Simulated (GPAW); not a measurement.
# A Zn chain with one S atom in line: converging a transmission, part 4 of 4

Aim: the cheapest settings that leave the conductance of a Zn chain with one S atom in line unchanged.

GPAW 26.7.0; GPAW LCAO, PAW setups; Landauer transmission from Green's functions with principal layers (ASE), zero bias.

So far, conductance (G₀): step 2 (base settings) 0.339; step 14 (varying the width of the vacuum box, box 6 × 6 Å) 0.00742; step 15 (width of the vacuum box, box 7.5 × 7.5 Å) 0.285; step 16 (width of the vacuum box, box 11 × 11 Å) 0.341; step 17 (width of the vacuum box, box 13 × 13 Å) 0.331.

## (19) Lead periods between scatterer and principal layer, 9 atoms: buffer = 0

Lead periods next to the scatterer let its potential die away before the semi-infinite lead is joined.

This step: GPAW LCAO, PAW setups; Landauer transmission from Green's functions with principal layers (ASE), zero bias (GPAW 26.7.0).

System of this step: Zn chain with one S atom in line. The cell holds 9 atoms: 8 Zn and 1 S. Cell: a = 9.000 Å, b = 9.000 Å, c = 22.633 Å, α = 90.0°, β = 90.0°, γ = 90.0°. Regions: left lead, 4 atoms (4 Zn); channel, 1 atom (1 S); right lead, 4 atoms (4 Zn). Vacuum lies along a and b. The structure is stacked along c, and the current runs across the ab planes.

run.py reads:

```python
import json
import numpy as np
from ase import Atoms
from ase.transport.calculators import TransportCalculator
from gpaw import GPAW, FermiDirac
from gpaw.lcao.tools import get_lcao_hamiltonian
from scipy.linalg import eigh

# The junction with lead layers at both ends, along the third cell vector
device = Atoms(
    ['Zn', 'Zn', 'Zn', 'Zn', 'S', 'Zn', 'Zn', 'Zn', 'Zn'],
    positions=[
        [4.50000, 4.50000, 1.30000],
        [4.50000, 4.50000, 3.90000],
        [4.50000, 4.50000, 6.50000],
        [4.50000, 4.50000, 9.10000],
        [4.50000, 4.50000, 11.31630],
        [4.50000, 4.50000, 13.53260],
        [4.50000, 4.50000, 16.13260],
        [4.50000, 4.50000, 18.73260],
        [4.50000, 4.50000, 21.33260]],
    cell=[[9.0, 0.0, 0.0], [0.0, 9.0, 0.0], [0.0, 0.0, 22.6326]],
    pbc=True)

# One principal layer of the lead: the first 4 atoms of the device
lead = Atoms(
    ['Zn', 'Zn', 'Zn', 'Zn'],
    positions=[
        [4.50000, 4.50000, 1.30000],
        [4.50000, 4.50000, 3.90000],
        [4.50000, 4.50000, 6.50000],
        [4.50000, 4.50000, 9.10000]],
    cell=[[9.0, 0.0, 0.0], [0.0, 9.0, 0.0], [0.0, 0.0, 10.4]],
    pbc=True)

settings = dict(mode='lcao', basis='dzp', xc='PBE', h=0.2,
                occupations=FermiDirac(0.1), maxiter=250,
                mixer=dict(beta=0.1, nmaxold=8, weight=100.0),
                convergence=dict(density=0.0001))
energies = np.arange(-2, 2 + 1e-9, 0.05)
eta = 0.0001
n1, n2 = 1, 1
# k and -k transmit alike, so half of the mesh across the current serves
mesh = [(i, j) for i in range(n1) for j in range(n2) if (i, j) <= (-i % n1, -j % n2)]
weights = np.array([1 if (i, j) == (-i % n1, -j % n2) else 2 for i, j in mesh]) / (n1 * n2)

# [... helper functions left out ...]
fermi_lead = ground_state(lead, (1, 1, 11), 'lead.txt')
fermi_device = ground_state(device, (1, 1, 4), 'device.txt')
# [... loop over the mesh left out, but for ...]
        # Shift the lead onto the potential of the device's first layer
        shift = ((H[:, 0, 0] - H0[:, 0, 0]) / S0[0, 0]).real.mean()
# [...]
kT = 8.617333e-5 * 500
bias = [0.1, 0.2, 0.5, 1.0, 1.5, 2.0]
# [... integrals and printing left out ...]
```

On the command line:

```bash
$ OMP_NUM_THREADS=1 OPENBLAS_NUM_THREADS=2 python run.py
```

What it wrote:

```text
basis functions: device 181, principal layer 84
Fermi level: lead -1.7964 eV, device -2.3421 eV; lead shifted by 0.0450 eV
largest coupling past the next layer 2.45e-07 eV, largest misfit of the first layer 0.950 eV
  E-E_F (eV)   T (one spin)  channels
    -2.000    4.9582e-01    1.0000
    -1.950    4.9801e-01    1.0000
    -1.900    5.0017e-01    1.0000
    -1.850    5.0231e-01    1.0000
    -1.800    5.0443e-01    1.0000
    -1.750    5.0653e-01    1.0000
    -1.700    5.0861e-01    1.0000
    -1.650    5.1067e-01    1.0000
    -1.600    5.1270e-01    1.0000
    -1.550    5.1471e-01    1.0000
    -1.500    5.1668e-01    1.0000
    -1.450    5.1862e-01    1.0000
    -1.400    5.2051e-01    1.0000
    -1.350    5.2234e-01    1.0000
    -1.300    5.2410e-01    1.0000
    -1.250    5.2578e-01    1.0000
[...]
1.650    1.0515e+00    3.0000
     1.700    1.0699e+00    3.0000
     1.750    1.0893e+00    3.0000
     1.800    1.1095e+00    3.0000
     1.850    1.1306e+00    3.0000
     1.900    1.1524e+00    3.0000
     1.950    1.1749e+00    3.0000
     2.000    1.1979e+00    3.0000
conductance at 500 K: 0.35182 G0 a cell; thermopower 35.68 uV/K
current from the zero-bias T(E) at 0.1 V: 2.7051 uA
current from the zero-bias T(E) at 0.2 V: 5.2877 uA
current from the zero-bias T(E) at 0.5 V: 11.769 uA
current from the zero-bias T(E) at 1.0 V: 21.684 uA
current from the zero-bias T(E) at 1.5 V: 33.161 uA
current from the zero-bias T(E) at 2.0 V: 57.738 uA
```

Run time: 26 s. Hardware: 2 threads of Intel Xeon 6975P-C (Granite Rapids), shared host; peak memory 0.86 GiB.

This step gave:

- conductance: 0.3518 G₀
- largest misfit of the first principal layer: 0.9505 eV
- shift that aligns the lead: 0.04502 eV
- basis functions of the junction: 181
- transmission at the Fermi level (one spin): 0.3726

One spin. Table of transmission, zone mean by energy, zero at the Fermi level:

| energy (eV) | transmission, zone mean |
| --- | --- |
| -2.00 | 0.496 |
| -1.90 | 0.500 |
| -1.80 | 0.504 |
| -1.70 | 0.509 |
| -1.55 | 0.515 |
| -1.45 | 0.519 |
| -1.35 | 0.522 |
| -1.25 | 0.526 |
| -1.15 | 0.529 |
| -1.05 | 0.531 |
| -0.90 | 0.534 |
| -0.85 | 0.534 |
| -0.80 | 0.534 |
| -0.70 | 0.533 |
| -0.60 | 0.529 |
| -0.50 | 0.523 |
| -0.40 | 0.513 |
| -0.25 | 0.487 |
| -0.15 | 0.458 |
| -0.05 | 0.409 |
| 0.00 | 0.373 |
| 0.05 | 0.323 |
| 0.15 | 0.141 |
| 0.25 | 5.0e-8 |
| 0.40 | 0.00142 |
| 0.50 | 0.00342 |
| 0.60 | 0.00684 |
| 0.70 | 0.0123 |
| 0.80 | 0.936 |
| 0.90 | 0.932 |
| 1.05 | 0.923 |
| 1.15 | 0.929 |
| 1.25 | 0.943 |
| 1.35 | 0.963 |
| 1.45 | 0.988 |
| 1.55 | 1.02 |
| 1.70 | 1.07 |
| 1.80 | 1.11 |
| 1.90 | 1.15 |
| 2.00 | 1.20 |

Crossings of the lead's bands, unfolded to its shortest repeat. Table of open channels, zone mean by energy, zero at the Fermi level:

| energy (eV) | open channels, zone mean |
| --- | --- |
| -2.00 | 1 |
| -1.85 | 1 |
| -1.70 | 1 |
| -1.60 | 1 |
| -1.45 | 1 |
| -1.30 | 1 |
| -1.15 | 1 |
| -1.05 | 1 |
| -0.90 | 1 |
| -0.75 | 1 |
| -0.60 | 1 |
| -0.50 | 1 |
| -0.35 | 1 |
| -0.20 | 1 |
| -0.05 | 1 |
| 0.00 | 1 |
| 0.05 | 1 |
| 0.20 | 0 |
| 0.35 | 2 |
| 0.50 | 2 |
| 0.60 | 2 |
| 0.75 | 2 |
| 0.90 | 3 |
| 1.05 | 3 |
| 1.15 | 3 |
| 1.30 | 3 |
| 1.45 | 3 |
| 1.60 | 3 |
| 1.70 | 3 |
| 1.85 | 3 |
| 2.00 | 3 |

Not self-consistent under bias; the bias window is split evenly. Table of current through one cell, from the zero-bias transmission by bias:

| bias (V) | current through one cell, from the zero-bias transmission (μA) |
| --- | --- |
| 0.100 | 2.71 |
| 0.200 | 5.29 |
| 0.500 | 11.8 |
| 1.000 | 21.7 |
| 1.500 | 33.2 |
| 2.000 | 57.7 |

The conductance, 0.352 G₀, lies 3.6 % above that of the base run. Couplings past the next layer reach 2.4e-7 eV, small enough to drop; the matrix elements of the cell's first layer differ from the bulk lead's by up to 0.95 eV. That layer keeps its own values in the calculation, and only beyond it is the lead taken as perfect.

## (20) Varying the lead periods between scatterer and principal layer, 11 atoms: buffer = 1

System of this step: Zn chain with one S atom in line. The cell holds 11 atoms: 10 Zn and 1 S. Its edges and angles: a = 9.000 Å, b = 9.000 Å, c = 27.833 Å, α = 90.0°, β = 90.0°, γ = 90.0°. Regions: left lead, 5 atoms (5 Zn); channel, 1 atom (1 S); right lead, 5 atoms (5 Zn). Vacuum lies along a and b. The structure is stacked along c, and the current runs across the ab planes.

Changes to run.py since step 19:

```diff
@@ -10,3 +10,3 @@
 device = Atoms(
-    ['Zn', 'Zn', 'Zn', 'Zn', 'S', 'Zn', 'Zn', 'Zn', 'Zn'],
+    ['Zn', 'Zn', 'Zn', 'Zn', 'Zn', 'S', 'Zn', 'Zn', 'Zn', 'Zn', 'Zn'],
     positions=[
@@ -16,8 +16,10 @@
         [4.50000, 4.50000, 9.10000],
-        [4.50000, 4.50000, 11.31630],
-        [4.50000, 4.50000, 13.53260],
+        [4.50000, 4.50000, 11.70000],
+        [4.50000, 4.50000, 13.91630],
         [4.50000, 4.50000, 16.13260],
         [4.50000, 4.50000, 18.73260],
-        [4.50000, 4.50000, 21.33260]],
-    cell=[[9.0, 0.0, 0.0], [0.0, 9.0, 0.0], [0.0, 0.0, 22.6326]],
+        [4.50000, 4.50000, 21.33260],
+        [4.50000, 4.50000, 23.93260],
+        [4.50000, 4.50000, 26.53260]],
+    cell=[[9.0, 0.0, 0.0], [0.0, 9.0, 0.0], [0.0, 0.0, 27.8326]],
     pbc=True)
@@ -48,3 +50,3 @@
 fermi_lead = ground_state(lead, (1, 1, 11), 'lead.txt')
-fermi_device = ground_state(device, (1, 1, 4), 'device.txt')
+fermi_device = ground_state(device, (1, 1, 3), 'device.txt')
 # [... loop over the mesh left out, but for ...]
```

What it wrote:

```text
basis functions: device 223, principal layer 84
Fermi level: lead -1.7964 eV, device -2.2489 eV; lead shifted by 0.0490 eV
largest coupling past the next layer 2.45e-07 eV, largest misfit of the first layer 0.391 eV
  E-E_F (eV)   T (one spin)  channels
    -2.000    4.9547e-01    1.0000
    -1.950    4.9789e-01    1.0000
    -1.900    5.0026e-01    1.0000
    -1.850    5.0259e-01    1.0000
    -1.800    5.0487e-01    1.0000
    -1.750    5.0710e-01    1.0000
    -1.700    5.0928e-01    1.0000
    -1.650    5.1141e-01    1.0000
    -1.600    5.1348e-01    1.0000
    -1.550    5.1549e-01    1.0000
    -1.500    5.1744e-01    1.0000
    -1.450    5.1932e-01    1.0000
    -1.400    5.2112e-01    1.0000
    -1.350    5.2284e-01    1.0000
    -1.300    5.2447e-01    1.0000
    -1.250    5.2600e-01    1.0000
[...]
1.650    1.0457e+00    3.0000
     1.700    1.0648e+00    3.0000
     1.750    1.0851e+00    3.0000
     1.800    1.1064e+00    3.0000
     1.850    1.1286e+00    3.0000
     1.900    1.1514e+00    3.0000
     1.950    1.1747e+00    3.0000
     2.000    1.1983e+00    3.0000
conductance at 500 K: 0.35986 G0 a cell; thermopower 34.16 uV/K
current from the zero-bias T(E) at 0.1 V: 2.7671 uA
current from the zero-bias T(E) at 0.2 V: 5.4086 uA
current from the zero-bias T(E) at 0.5 V: 11.994 uA
current from the zero-bias T(E) at 1.0 V: 21.927 uA
current from the zero-bias T(E) at 1.5 V: 33.355 uA
current from the zero-bias T(E) at 2.0 V: 57.759 uA
```

Run time: 32 s. Hardware: 2 threads; peak memory 1 GiB.

Numbers from this step:

```
conductance                                 : 0.3599 G₀
largest misfit of the first principal layer : 0.3910 eV
shift that aligns the lead                  : 0.04900 eV
basis functions of the junction             : 223
transmission at the Fermi level (one spin)  : 0.3806
```

One spin. Table of transmission, zone mean by energy, zero at the Fermi level:

| energy (eV) | transmission, zone mean |
| --- | --- |
| -2.00 | 0.495 |
| -1.90 | 0.500 |
| -1.80 | 0.505 |
| -1.70 | 0.509 |
| -1.55 | 0.515 |
| -1.45 | 0.519 |
| -1.35 | 0.523 |
| -1.25 | 0.526 |
| -1.15 | 0.529 |
| -1.05 | 0.531 |
| -0.90 | 0.533 |
| -0.85 | 0.533 |
| -0.80 | 0.533 |
| -0.70 | 0.532 |
| -0.60 | 0.528 |
| -0.50 | 0.523 |
| -0.40 | 0.514 |
| -0.25 | 0.490 |
| -0.15 | 0.462 |
| -0.05 | 0.415 |
| 0.00 | 0.381 |
| 0.05 | 0.333 |
| 0.15 | 0.156 |
| 0.25 | 4.4e-8 |
| 0.40 | 0.00127 |
| 0.50 | 0.00306 |
| 0.60 | 0.00622 |
| 0.70 | 0.0115 |
| 0.80 | 0.909 |
| 0.90 | 0.924 |
| 1.05 | 0.920 |
| 1.15 | 0.926 |
| 1.25 | 0.939 |
| 1.35 | 0.958 |
| 1.45 | 0.982 |
| 1.55 | 1.01 |
| 1.70 | 1.06 |
| 1.80 | 1.11 |
| 1.90 | 1.15 |
| 2.00 | 1.20 |

Crossings of the lead's bands, unfolded to its shortest repeat. Open channels, zone mean against energy, zero at the Fermi level:

energy (eV), open channels, zone mean and a bar:
```
   -2.000       1.00 ##########
   -1.800       1.00 ##########
   -1.600       1.00 ##########
   -1.400       1.00 ##########
   -1.200       1.00 ##########
   -1.000       1.00 ##########
   -0.800       1.00 ##########
   -0.600       1.00 ##########
   -0.400       1.00 ##########
   -0.200       1.00 ##########
    0.000       1.00 ##########
    0.200       0.00 
    0.400       2.00 ####################
    0.600       2.00 ####################
    0.800       3.00 ##############################
    1.000       3.00 ##############################
    1.200       3.00 ##############################
    1.400       3.00 ##############################
    1.600       3.00 ##############################
    1.800       3.00 ##############################
    2.000       3.00 ##############################
```

Not self-consistent under bias; the bias window is split evenly. Current through one cell, from the zero-bias transmission against bias:

| bias (V) | current through one cell, from the zero-bias transmission (μA) |
| --- | --- |
| 0.100 | 2.77 |
| 0.200 | 5.41 |
| 0.500 | 12.0 |
| 1.000 | 21.9 |
| 1.500 | 33.4 |
| 2.000 | 57.8 |

The conductance, 0.360 G₀, lies 6.0 % above that of the base run. Couplings past the next layer reach 2.4e-7 eV, small enough to drop; the matrix elements of the cell's first layer differ from the bulk lead's by up to 0.39 eV. That layer keeps its own values in the calculation, and only beyond it is the lead taken as perfect.

## (21) Lead periods between scatterer and principal layer, 17 atoms: buffer = 4

System of this step: Zn chain with one S atom in line. The cell holds 17 atoms: 16 Zn and 1 S. Its edges and angles: a = 9.000 Å, b = 9.000 Å, c = 43.433 Å, α = 90.0°, β = 90.0°, γ = 90.0°. Regions: left lead, 8 atoms (8 Zn); channel, 1 atom (1 S); right lead, 8 atoms (8 Zn). Vacuum lies along a and b. The structure is stacked along c, and the current runs across the ab planes.

Changes to run.py since step 20:

```diff
@@ -10,3 +10,3 @@
 device = Atoms(
-    ['Zn', 'Zn', 'Zn', 'Zn', 'Zn', 'S', 'Zn', 'Zn', 'Zn', 'Zn', 'Zn'],
+    ['Zn', 'Zn', 'Zn', 'Zn', 'Zn', 'Zn', 'Zn', 'Zn', 'S', 'Zn', 'Zn', 'Zn', 'Zn', 'Zn', 'Zn', 'Zn', 'Zn'],
     positions=[
@@ -17,9 +17,15 @@
         [4.50000, 4.50000, 11.70000],
-        [4.50000, 4.50000, 13.91630],
-        [4.50000, 4.50000, 16.13260],
-        [4.50000, 4.50000, 18.73260],
-        [4.50000, 4.50000, 21.33260],
+        [4.50000, 4.50000, 14.30000],
+        [4.50000, 4.50000, 16.90000],
+        [4.50000, 4.50000, 19.50000],
+        [4.50000, 4.50000, 21.71630],
         [4.50000, 4.50000, 23.93260],
-        [4.50000, 4.50000, 26.53260]],
-    cell=[[9.0, 0.0, 0.0], [0.0, 9.0, 0.0], [0.0, 0.0, 27.8326]],
+        [4.50000, 4.50000, 26.53260],
+        [4.50000, 4.50000, 29.13260],
+        [4.50000, 4.50000, 31.73260],
+        [4.50000, 4.50000, 34.33260],
+        [4.50000, 4.50000, 36.93260],
+        [4.50000, 4.50000, 39.53260],
+        [4.50000, 4.50000, 42.13260]],
+    cell=[[9.0, 0.0, 0.0], [0.0, 9.0, 0.0], [0.0, 0.0, 43.4326]],
     pbc=True)
@@ -50,3 +56,3 @@
 fermi_lead = ground_state(lead, (1, 1, 11), 'lead.txt')
-fermi_device = ground_state(device, (1, 1, 3), 'device.txt')
+fermi_device = ground_state(device, (1, 1, 2), 'device.txt')
 # [... loop over the mesh left out, but for ...]
```

What it wrote:

```text
basis functions: device 349, principal layer 84
Fermi level: lead -1.7964 eV, device -2.0571 eV; lead shifted by 0.0236 eV
largest coupling past the next layer 2.45e-07 eV, largest misfit of the first layer 0.019 eV
  E-E_F (eV)   T (one spin)  [channel counts left out]
    -2.000    4.9918e-01
    -1.950    5.0165e-01
    -1.900    5.0407e-01
[...]
1.950    1.2048e+00
     2.000    1.2273e+00
conductance at 500 K: 0.29885 G0 a cell; thermopower 44.53 uV/K
current from the zero-bias T(E) at 0.1 V: 2.297 uA
current from the zero-bias T(E) at 0.2 V: 4.4897 uA
current from the zero-bias T(E) at 0.5 V: 10.204 uA
current from the zero-bias T(E) at 1.0 V: 19.626 uA
current from the zero-bias T(E) at 1.5 V: 30.966 uA
current from the zero-bias T(E) at 2.0 V: 56.086 uA
```

Wall time 70 s (2 threads); peak memory 1.4 GiB.

The conductance, 0.299 G₀, lies 12 % below that of the base run. At 0.2 eV T drops to or jumps from 6.1e-8 where the lead's channel count changes: a band edge of the lead lies in the thermal window, and enters the average. Couplings past the next layer reach 2.4e-7 eV, small enough to drop; the matrix elements of the cell's first layer differ from the bulk lead's by up to 0.019 eV. That layer keeps its own values in the calculation, and only beyond it is the lead taken as perfect.

## (22) Varying the lead periods between scatterer and principal layer, 21 atoms: buffer = 6

System of this step: Zn chain with one S atom in line. The cell holds 21 atoms: 20 Zn and 1 S. Its edges and angles: a = 9.000 Å, b = 9.000 Å, c = 53.833 Å, α = 90.0°, β = 90.0°, γ = 90.0°. Regions: left lead, 10 atoms (10 Zn); channel, 1 atom (1 S); right lead, 10 atoms (10 Zn). Vacuum lies along a and b. The structure is stacked along c, and the current runs across the ab planes.

Changes to run.py since step 21:

```diff
@@ -10,3 +10,3 @@
 device = Atoms(
-    ['Zn', 'Zn', 'Zn', 'Zn', 'Zn', 'Zn', 'Zn', 'Zn', 'S', 'Zn', 'Zn', 'Zn', 'Zn', 'Zn', 'Zn', 'Zn', 'Zn'],
+    ['Zn', 'Zn', 'Zn', 'Zn', 'Zn', 'Zn', 'Zn', 'Zn', 'Zn', 'Zn', 'S', 'Zn', 'Zn', 'Zn', 'Zn', 'Zn', 'Zn', 'Zn', 'Zn', 'Zn', 'Zn'],
     positions=[
@@ -20,5 +20,5 @@
         [4.50000, 4.50000, 19.50000],
-        [4.50000, 4.50000, 21.71630],
-        [4.50000, 4.50000, 23.93260],
-        [4.50000, 4.50000, 26.53260],
+        [4.50000, 4.50000, 22.10000],
+        [4.50000, 4.50000, 24.70000],
+        [4.50000, 4.50000, 26.91630],
         [4.50000, 4.50000, 29.13260],
@@ -28,4 +28,8 @@
         [4.50000, 4.50000, 39.53260],
-        [4.50000, 4.50000, 42.13260]],
-    cell=[[9.0, 0.0, 0.0], [0.0, 9.0, 0.0], [0.0, 0.0, 43.4326]],
+        [4.50000, 4.50000, 42.13260],
+        [4.50000, 4.50000, 44.73260],
+        [4.50000, 4.50000, 47.33260],
+        [4.50000, 4.50000, 49.93260],
+        [4.50000, 4.50000, 52.53260]],
+    cell=[[9.0, 0.0, 0.0], [0.0, 9.0, 0.0], [0.0, 0.0, 53.8326]],
     pbc=True)
```

What it wrote:

```text
basis functions: device 433, principal layer 84
Fermi level: lead -1.7964 eV, device -2.0053 eV; lead shifted by 0.0120 eV
largest coupling past the next layer 2.45e-07 eV, largest misfit of the first layer 0.012 eV
  E-E_F (eV)   T (one spin)  [channel counts left out]
    -2.000    4.9931e-01
    -1.950    5.0173e-01
    -1.900    5.0411e-01
[...]
1.950    1.2089e+00
     2.000    1.2317e+00
conductance at 500 K: 0.29593 G0 a cell; thermopower 48.18 uV/K
current from the zero-bias T(E) at 0.1 V: 2.2722 uA
current from the zero-bias T(E) at 0.2 V: 4.4306 uA
current from the zero-bias T(E) at 0.5 V: 10.082 uA
current from the zero-bias T(E) at 1.0 V: 19.548 uA
current from the zero-bias T(E) at 1.5 V: 32.457 uA
current from the zero-bias T(E) at 2.0 V: 59.494 uA
```

It took 93 s on 2 threads; peak memory 1.7 GiB.

The conductance, 0.296 G₀, lies 13 % below that of the base run. At 0.2 eV T drops to or jumps from 2.7e-8 where the lead's channel count changes: a band edge of the lead lies in the thermal window, and enters the average. Couplings past the next layer reach 2.4e-7 eV, small enough to drop; the matrix elements of the cell's first layer differ from the bulk lead's by up to 0.012 eV. That layer keeps its own values in the calculation, and only beyond it is the lead taken as perfect.

## (23) Convergence in the lead periods between scatterer and principal layer

The runs and the base run on one axis.

This step: convergence of the conductance (GPAW 26.7.0).

Conductance against lead periods between scatterer and principal layer:

| lead periods between scatterer and principal layer | conductance (G₀) |
| --- | --- |
| 0.00 | 0.352 |
| 1.00 | 0.360 |
| 2.00 | 0.339 |
| 4.00 | 0.299 |
| 6.00 | 0.296 |

## (24) Summary of results

```json
{
 "conductance at the base settings": "0.339 G₀",
 "range over the energy step (0.0125 to 0.2 eV)": "0.223 to 0.342 G₀",
 "range over the density threshold (1.0e-6 to 0.1)": "0.339 to 0.363 G₀",
 "range over the width of the vacuum box (5 to 13 Å)": "0.00742 to 0.341 G₀",
 "range over the lead periods between scatterer and principal layer (0 to 6)": "0.296 to 0.360 G₀"
}
```

At the base settings the conductance, averaged at 500 K, is 0.339 G₀. In the energy step, 0.05 eV already gives the conductance within 3 % of the finest value tried; currents at finite bias may need more. In the density threshold, 0.001 already gives the conductance within 3 % of the finest value tried; currents at finite bias may need more. In the width of the vacuum box, 9 Å already gives the conductance within 3 % of the finest value tried; currents at finite bias may need more. In the lead periods between scatterer and principal layer, 4 already gives the conductance within 3 % of the finest value tried; currents at finite bias may need more. The thresholds 0.01 and 0.1 ended after the same number of SCF steps: the energy test stopped those runs, so they are one result, not a plateau. Over the ranges tried, the width of the vacuum box moves it most, counted as a ratio. The geometry was built from estimated bond lengths and not relaxed, so the numbers describe this model structure. Energies count from the junction cell's Fermi level; in the run with T = 0.359 there, the aligned lead's own level lies at 0.045 eV, where T interpolates to 0.314; the finite cell leaves the answer open by at least that much. An evenly spaced straight chain is an idealisation: free chains tend to dimerise, zigzag or, where a band edge lies near the Fermi level, turn magnetic. The currents use the zero-bias T(E) throughout, which holds only while the bias is small against the distance to the nearest feature. Within about eight thermal energies of the Fermi level ln T(E) bends sharply from one computed energy to the next, or the lead's channel count changes, so the thermal averages, above all the thermopower, rest on an interpolation that may be rough.

[Logs are printed without paths, hosts, clocks, repeated set-up lines and the standing remarks that a program may print on its own settings, such as how far it seeks lower states.]

[Hosts, paths, dates, database ids (printed as entryN), source tags and the programs' standing remarks are cut or masked in the printed files.]
